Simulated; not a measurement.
Entries from a set of simulations; values are calculated unless marked as measured. Some values are withheld and marked by numbers in brackets.

### KBr (Fm-3m):S_Br (−1), local modes and isotope shifts

The cell holds 64 atoms: 32 K, 31 Br and 1 S. Cell: a = 13.402 Å, b = 13.402 Å, c = 13.402 Å, α = 90.0°, β = 90.0°, γ = 90.0°. It derives from KBr (space group Fm-3m). Nearest the centre at fractional (0.250, 0.500, 0.500): S31 at 0.00 Å, K27 at 3.09 Å, K25 at 3.09 Å, K12 at 3.09 Å, K28 at 3.09 Å, K57 at 3.09 Å, K19 at 3.09 Å, Br16 at 4.80 Å. The cell carries charge −1.

| Item | Value |
| --- | --- |
| method | plane-wave PAW DFT, PBE; finite-displacement force constants among the atoms nearest to a defect, the others at rest; PAW set soft_1 |
| program | unnamed code |
| settings | cutoff 420 eV, 1×1×1 k-mesh, smearing width 0.01 eV, host energy dense -2162.26 eV/atom, host miss at planned k 0.00372106 eV/atom, planned k 1x1x1 Gamma-centred, sites displaced 7, PAW set soft 1, cell from the host's, relaxed in a run of its own |
| cost | 1 run, 12 min in all on 4 threads of Arm Neoverse V2, shared host (the runs of this entry) |
| notes | The cell carries charge −1 in a uniform background. One k-point samples the zone, so gaps and level spacings can miss the band edges. Limits: harmonic modes at zero temperature, the far atoms held, one cell of 64 atoms sampled at the zone centre, and PBE’s own bond lengths, which move frequencies by a few per cent. |
| atoms displaced | 7 |
| highest modes | [2] |
| highest mode lies on | [1] |

**Question.** What are the withheld values?

[1] highest mode lies on (K32SBr31 (S_Br)): S31, share 0.79. The highest mode among the displaced atoms lies at 180 cm⁻¹, with a share of 0.79 on S31.
[2] highest modes (K32SBr31 (S_Br)): 180 (3 modes), 135, 106 (3 modes), 106 (2 modes) cm⁻¹. The highest mode among the displaced atoms lies at 180 cm⁻¹, with a share of 0.79 on S31.

[Hosts, paths, dates, database ids (printed as entryN), source tags and the programs' standing remarks are cut or masked in the printed files.]
